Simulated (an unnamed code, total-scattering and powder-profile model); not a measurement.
# A powder scan of Na2Mo

Simulated profile: kinematic lines, pseudo-Voigt shape with a Gaussian part from the instrument and a Lorentzian part 0.9λ/(D cos θ) + 4ε tan θ from the sample; no absorption or asymmetry.

Set-up: Cu Kα1 X-rays, λ = 1.5406 Å; 5° to 80° in steps of 0.013°; instrument width H² = U tan²θ + V tan θ + W with U = 0.0277, V = -0.00149, W = 0.0119 deg²; strongest peak 3000 counts, Poisson noise, background 1 % of it at low angle. The phase is pure Na2Mo. The structure is made up (other elements in a known structure type) and was relaxed with DFT (PBE) in that symmetry; it need not be stable. Peaks picked from the smoothed scan:

```
2θ (°)  height  FWHM (°)
21.632   100.0     0.256
25.040    12.7     0.259
35.696    87.1     0.268
42.126    46.1     0.269
44.067     3.5     0.261
51.371    13.1     0.302
56.361    16.0     0.301
57.969     4.4     0.271
64.118    23.0     0.315
68.551    10.8     0.338
75.614     6.2     0.332
79.737    10.1     0.241
```

Picked widths are read at half the prominence, so those of peaks with close neighbours or at the end of the range are artefacts.

Q: What cell do the peaks give, and how far can it be trusted?

On cubic axes (1/d² = (h² + k² + l²)/a²) the peaks free of neighbours at other d are 21.632° = 111, 25.040° = 200, 35.696° = 220, 42.126° = 311, 44.067° = 222, 51.371° = 400, 56.361° = 331, 57.969° = 420, 64.118° = 422, 68.551° = 511+333, 75.614° = 440. Least squares on the picked positions gives a = 7.1089 Å, r.m.s. 0.0107° in 2θ. The other picked peaks are weak, overlap or lie at the end of the range, and are left out of the fit.

The simulation used a = 7.1087 Å in Fm-3m, with crystallites of 40 nm; 12 lines above 0.2 % of the strongest lie in the range and 12 maxima were picked. The fitted edges miss the true ones by up to 0.0002 Å.

All indices obey h, k, l all odd or all even, so the lattice is face-centred (F). The space group sets no further condition on zones or rows. Absences alone leave F23, Fm-3, F432, F-43m and Fm-3m; intensities must choose among them.

Cost of the run (unnamed code, cell relaxation, PBE, Na2Mo, 3 atoms, k-mesh 7×7×7, cutoff 420 eV): 2.6 s of wall time on 4 threads of Arm Neoverse V2, shared host.

[Logs are printed without paths, hosts, clocks, repeated set-up lines and the standing remarks that a program may print on its own settings, such as how far it seeks lower states.]

[A formula made up here can match a known compound.]
